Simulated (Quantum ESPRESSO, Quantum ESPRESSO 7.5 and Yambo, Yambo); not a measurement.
# Diamond (Fd-3m, 2 atoms a cell): Bethe-Salpeter spectra with Yambo

Aim: follow the lowest exciton of Diamond (Fd-3m, 2 atoms a cell) as the mesh is refined.

Program: Quantum ESPRESSO 7.5 and Yambo 5.3.0. Level of theory: PBE and many-body steps on it, plane waves. Results are calculated unless marked as measured.

### Step 1. The structure

It takes space group Fd-3m (No. 227, cubic). The conventional cell has a = 3.567 Å, b = 3.567 Å, c = 3.567 Å, α = 90.00°, β = 90.00°, γ = 90.00°. Nearest to C lie 4 C at 1.54 Å.

The cell and positions come from the Crystallography Open Database and are kept as given unless a step says otherwise.

### Step 2. Empty states on the mesh, 6×6×6 mesh, 29 bands

This step: Quantum ESPRESSO 7.5; DFT, PBE, plane waves, norm-conserving pseudopotentials.

The sums over transitions need many empty states on a uniform mesh; this step solves for them.

Contents of pw.in:

```
&control
  calculation = 'nscf'
  prefix = 'x'
  outdir = 'o'
  pseudo_dir = 'pseudo'
/
&system
  ibrav = 0
  nat = 2
  ntyp = 1
  ecutwfc = 74.0
  nbnd = 29
  force_symmorphic = .true.
/
&electrons
  conv_thr = 1e-9
  electron_maxstep = 80
  diago_full_acc = .true.
  diago_thr_init = 5e-6
/
ATOMIC_SPECIES
  C 12.011 C.upf
CELL_PARAMETERS angstrom
  -0.0000000000 1.7833700000 1.7833700000
  1.7833700000 -0.0000000000 1.7833700000
  1.7833700000 1.7833700000 0.0000000000
ATOMIC_POSITIONS crystal
  C 0.0000000000 0.0000000000 0.0000000000
  C 0.2500000000 0.2500000000 0.2500000000
K_POINTS automatic
  6 6 6 0 0 0
```

Command:

```console
$ OMP_NUM_THREADS=1 mpirun -n 8 pw.x -nk 4 -in pw.in > pw.out
```

The log of the run:

```text
Program PWSCF v.7.5 starts

     This program is part of the open-source Quantum ESPRESSO suite
     for quantum simulation of materials; please cite
         "P. Giannozzi et al., J. Phys.:Condens. Matter 21 395502 (2009);
         "P. Giannozzi et al., J. Phys.:Condens. Matter 29 465901 (2017);
         "P. Giannozzi et al., J. Chem. Phys. 152 154105 (2020);
     in publications or presentations arising from this work. More details at

     Atomic positions and unit cell read from directory:
     o/x.save/

     Message from routine setup:
[...]
k = 0.2357 0.2357-0.2357 (   823 PWs)   bands (ev):

[...]
34.3199  36.7661  36.7661  38.6444  52.6120  52.6120  57.2882  57.6784
    57.6784  63.1509  71.6978  71.6978  77.7402  81.1449  81.1449  88.2087
    88.2087  90.9546  91.2942  91.2991  91.2991

          k =-0.3536-0.3536 0.3536 (   832 PWs)   bands (ev):

     [... further k-points ...]

     highest occupied, lowest unoccupied level (ev):    13.3585   17.5657

     XML data file, pseudopotentials, collected wavefunctions

=------------------------------------------------------------------------------=
   JOB DONE.
=------------------------------------------------------------------------------=
```

It took 2.8 s on 8 MPI ranks of Arm Neoverse V1, shared host; peak memory 0.24 GiB.

This step gave:

* gap: 4.207 eV
* k of the valence top: 0, 0, 0
* k of the conduction bottom: 0, 0.3333, 0.3333
* least direct gap: 5.626 eV
* k points computed: 16
* lowest point of the top converged band, above the valence top: 77.6833 eV

On this mesh the gap is 4.207 eV.

The density comes from a self-consistent run that is not shown.

### Step 3. Conversion and set-up

This step: Yambo 5.3.0; conversion and set-up on PBE, plane waves, norm-conserving pseudopotentials.

The states are converted to the many-body program's format and the q mesh is built.

Command:

```console
$ (cd o/x.save; p2y > p2y.log; mv SAVE ../..); yambo > setup.log
```

The log of the run:

```text
 Yambo, version 5.3.0

 [02] CORE Variables Setup
 =========================

  [02.01] Unit cells
  ==================

  Cell kind             :  FCC
  Atoms in the cell     :  C
  number of C  atoms    :  2

  List of atomic masses
  Mass of C     :  12.01100

  List of atomic coordinates    : [cc]
  C1       :  0.000000  0.000000  0.000000  order 1
  C2       :  1.685040  1.685040  1.685040  order 2

  Alat factors          :  3.370081  3.370081  3.370081 [a.u.]
  Direct lattice volume :  76.55102 [a.u.]
  Direct lattice vectors:  A[ 1 ]  A[ 2 ]  A[ 3 ]
[...]
Q [ 1]         [rlu]:  0.000000  0.000000  0.000000
 Q [ 2]         [rlu]:  0.39018E-17  0.39018E-17  0.16667
 Q [ 3]         [rlu]:  0.78036E-17  0.78036E-17  0.33333
[...]
Q [ 8]         [rlu]:  0.84430E-16  0.16667     -0.33333
 Q [ 9]         [rlu]: -0.37578E-16  0.16667     -0.16667
 Q [10]         [rlu]:  0.17390E-18  0.33333      0.33333
     [... 4 further rows ...]
 Q [15]         [rlu]:  0.166667  0.333333 -0.333333
 Q [16]         [rlu]:  0.166667 -0.500000 -0.333333

  [03.01] X indexes
  =================

   [03.01.01] Sigma indexes
   ========================

 [06] Game Over & Game summary
```

### Step 4. Screening and self-energy, 6×6×6 mesh, 29 bands, screening to 163.3 eV

Now the one-shot GW correction: screening in the RPA, then the self-energy of the levels asked for.

This step: G0W0 on PBE, plane waves, norm-conserving pseudopotentials.

Contents of gw1.in:

```
HF_and_locXC
gw0
dyson
ppa
em1d
rim_cut
RandQpts= 1000000
RandGvec= 1 RL
EXXRLvcs= 74 Ry
VXCRLvcs= 296 Ry
Chimod= "HARTREE"
% BndsRnXp
 1 | 29 |
%
NGsBlkXp= 12 Ry
% LongDrXp
 1 | 1 | 1 |
%
% GbndRnge
 1 | 29 |
%
DysSolver= "n"
ExtendOut
PPAPntXp= 27.21138 eV
% QPkrange
 1 | 1 | 3 | 6 |
 10 | 10 | 3 | 6 |
%
```

Command:

```console
$ OMP_NUM_THREADS=1 mpirun -n 8 yambo -F gw1.in -J gw1 -C gw1 > gw1.log
```

The log of the run:

```text
 Yambo, version 5.3.0

 [02] CORE Variables Setup
 =========================

  [... cell, symmetries and grids as in the set-up ...]

  [02.05] Energies & Occupations
  ==============================

  [X] === General ===
  [X] Electronic Temperature                        :  0.000000  0.000000 [eV K]
  [X] Bosonic    Temperature                        :  0.000000  0.000000 [eV K]
  [X] Finite Temperature mode                       : no
  [X] El. density                                   :  0.70524E+24 [cm-3]
[...]
QP @ state[ 1 ] b range                          :   3   6
   QP @ state[ 2 ] K range                          :  10  10
   QP @ state[ 2 ] b range                          :   3   6
   GF energies kind                                 : Perdew, Burke & Ernzerhof(X)+Perdew, Burke & Ernzerhof(C)
   GF WF`s kind                                     : Perdew, Burke & Ernzerhof(X)+Perdew, Burke & Ernzerhof(C)
   Xs energies kind                                 : Perdew, Burke & Ernzerhof(X)+Perdew, Burke & Ernzerhof(C)
   Xs WF`s kind                                     : Perdew, Burke & Ernzerhof(X)+Perdew, Burke & Ernzerhof(C)

 [11] Game Over & Game summary
```

This step gave:

* G0W0 gap on the points computed: 5.457 eV
* starting gap on the mesh: 4.207 eV
* k of the valence top: 0, 0, 0
* k of the conduction bottom: 0, 0.3333, 0.3333
* least direct G0W0 gap on the computed points: 7.369 eV

The gap on the mesh goes from 4.21 eV to 5.46 eV, a correction of +1.25 eV.

The gap opens by 1.250 eV; the next steps shift the empty bands rigidly by 1.743 eV, the correction at the start's least direct gap.

### Step 5. Empty states on the mesh, 6×6×6 mesh, 12 bands

This step: Quantum ESPRESSO 7.5; DFT, PBE, plane waves, norm-conserving pseudopotentials.

pw.in: that of step 2 with these lines changed.

```diff
@@ -11,3 +11,3 @@
   ecutwfc = 74.0
-  nbnd = 29
+  nbnd = 12
   force_symmorphic = .true.
```

Command:

```console
$ OMP_NUM_THREADS=1 mpirun -n 8 pw.x -nk 4 -in pw.in > pw.out
```

The log of the run:

```text
[banner, memory and clock lines left out]
Program PWSCF v.7.5 starts

     Atomic positions and unit cell read from directory:
     o/x.save/

     Message from routine setup:
     using ibrav=0 with symmetry is DISCOURAGED, use correct ibrav instead

     bravais-lattice index     =            0
     lattice parameter (alat)  =       4.7660  a.u.
     unit-cell volume          =      76.5510 (a.u.)^3
     number of atoms/cell      =            2
     number of atomic types    =            1
     number of electrons       =         8.00
[...]
-8.1303  13.3585  13.3585  13.3585  18.9841  18.9841  18.9841  26.6878
    32.6551  40.2185  40.2185  40.9884

          k = 0.1179 0.1179-0.1179 (   830 PWs)   bands (ev):

    -7.3639   9.6008  12.3334  12.3334  20.3281  20.3281  20.7923  27.3271
    33.6453  36.3816  36.3816  39.2605

          k = 0.2357 0.2357-0.2357 (   823 PWs)   bands (ev):

    -5.1154   3.9798  11.0308  11.0308  21.6849  21.6849  21.9737  28.6166
    34.3199  36.7661  36.7661  38.6444

          k =-0.3536-0.3536 0.3536 (   832 PWs)   bands (ev):

     [... further k-points ...]

     highest occupied, lowest unoccupied level (ev):    13.3585   17.5657

     XML data file, pseudopotentials, collected wavefunctions
```

Wall time 2 s (8 MPI ranks); peak memory 0.05 GiB; 5 s of CPU time.

This step gave:

```
gap                                                           : 4.207 eV
k of the valence top                                          : 0, 0, 0
k of the conduction bottom                                    : 0, 0.3333, 0.3333
least direct gap                                              : 5.626 eV
k points computed                                             : 16
lowest point of the top converged band, above the valence top : 25.29 eV
```

On this mesh the gap is 4.207 eV.

### Step 6. Conversion and set-up

This step: Yambo 5.3.0; conversion and set-up on PBE, plane waves, norm-conserving pseudopotentials.

Command:

```console
$ (cd o/x.save; p2y > p2y.log; mv SAVE ../..); yambo > setup.log
```

The log of the run:

```text
 Yambo, version 5.3.0

 [02] CORE Variables Setup
 =========================

  [02.01] Unit cells
  ==================

  Cell kind             :  FCC
  Atoms in the cell     :  C
  number of C  atoms    :  2

  List of atomic masses
  Mass of C     :  12.01100

  List of atomic coordinates    : [cc]
  C1       :  0.000000  0.000000  0.000000  order 1
  C2       :  1.685040  1.685040  1.685040  order 2

  Alat factors          :  3.370081  3.370081  3.370081 [a.u.]
  Direct lattice volume :  76.55102 [a.u.]
  Direct lattice vectors:  A[ 1 ]  A[ 2 ]  A[ 3 ]
[...]
Q [ 1]         [rlu]:  0.000000  0.000000  0.000000
 Q [ 2]         [rlu]:  0.39018E-17  0.39018E-17  0.16667
 Q [ 3]         [rlu]:  0.78036E-17  0.78036E-17  0.33333
[...]
Q [ 8]         [rlu]:  0.84430E-16  0.16667     -0.33333
 Q [ 9]         [rlu]: -0.37578E-16  0.16667     -0.16667
 Q [10]         [rlu]:  0.17390E-18  0.33333      0.33333
     [... 4 further rows ...]
 Q [15]         [rlu]:  0.166667  0.333333 -0.333333
 Q [16]         [rlu]:  0.166667 -0.500000 -0.333333

  [03.01] X indexes
  =================

   [03.01.01] Sigma indexes
   ========================

 [06] Game Over & Game summary
```

(Part 1 of 3 ends here.)

[Paths, hosts, dates, memory and timing lines, banners, echoed tables and standing remarks are left out of the program output.]

[Logs are printed without paths, hosts, clocks, repeated set-up lines and the standing remarks that a program may print on its own settings, such as how far it seeks lower states.]

[Runs of the session that timed out or met a known fault of the program may be left out.]

[Hosts, paths, dates, database ids (printed as entryN), source tags and the programs' standing remarks are cut or masked in the printed files.]
